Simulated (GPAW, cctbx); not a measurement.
# NaF under hydrostatic strain (PBE): the 111 structure factor

Question: how do the X-ray and electron structure factors of 111 follow the lattice constant, and does the bonding part keep its size?

NaF (Fm-3m, 8 atoms in the cube) is run at 7 fixed lattice constants; settings at the smallest: PBE, 600 eV, 9×9×9 k-points, Fermi–Dirac width 0.02 eV. All densities: GPAW, PBE, all-electron density rebuilt from PAW, static atoms, no spin–orbit coupling; “free” means superposed spherical PBE atoms. F and V are absolute values.

```csv
a (Å),d (Å),F free (e),F crystal (e),ΔF (e),V free (V),V crystal (V),Δρ at the bond midpoint (e/Å³)
4.5120,2.6050,6.48,5.39,-1.09,0.515,0.883,+0.01
4.5825,2.6457,6.44,5.34,-1.10,0.519,0.886,+0.01
4.7000,2.7135,6.38,5.26,-1.13,0.526,0.892,+0.01
4.7611,2.7488,6.35,5.21,-1.14,0.528,0.894,+0.01
4.8222,2.7841,6.33,5.17,-1.16,0.531,0.897,0.00
4.8880,2.8221,6.29,5.12,-1.18,0.533,0.900,0.00
```

**Problem.** Fit |V(111)| of the crystal against a and predict it at a = 4.6436 Å.

Take x = a − 4.7. Least squares by hand for |V| = A + B·x, n = 6: Σx = 0.06580, Σy = 5.3520, Σx² = 0.103160, Σxy = 0.0633. B = (nΣxy − ΣxΣy)/(nΣx² − (Σx)²) = 0.0452, A = (Σy − BΣx)/n = 0.8915. Residuals: 0.000, 0.000, 0.000, 0.000, 0.000, 0.000 V.

At x = -0.0564 the line gives 0.889 V.

A parabola through the same points has an x² coefficient of -0.0038 (r.m.s. residual 0.000, against 0.000 for the line) and gives 0.889 V.

The withheld run gives 0.889 V: the line misses by 0.000 and the parabola by 0.000 V, on a range of 0.017 V across the series. Its full row: a (Å) 4.6436, d (Å) 2.6810, F free (e) 6.41, F crystal (e) 5.30, ΔF (e) -1.11, V free (V) 0.523, V crystal (V) 0.889, Δρ at the bond midpoint (e/Å³) +0.01.

|V| rises by 0.002 V, or 0.2 %, for each per cent of expansion. The bonding part ΔF goes from -1.09 e at the smallest cell to -1.18 e at the largest, so it grows as the cell expands. In V it is worth +71.5 to +68.9 %.

Measured cost of this study's runs, whether or not they are used above (NaF), on shared hosts:

| program | run | level | atoms | k-mesh | cutoff | hardware | runs | wall time |
| --- | --- | --- | --- | --- | --- | --- | --- | --- |
| GPAW | SCF and density | PBE | 2 | 9×9×9 | 600 eV | 4 MPI ranks of Arm Neoverse N1 | 2 | 9.1 to 11 s each |
| cctbx | structure factors | – | – | – | – | 1 thread of Arm Neoverse N1 | 7 | 0.45 to 0.79 s each |
| GPAW | SCF and density | PBE | 2 | 8×8×8 | 600 eV | 4 MPI ranks of Arm Neoverse N1 | 5 | 8.5 to 15 s each |

Each time is that of one step. Some steps read the files of earlier runs, which need not all be listed here.

[Logs are printed without paths, hosts, clocks, repeated set-up lines and the standing remarks that a program may print on its own settings, such as how far it seeks lower states.]
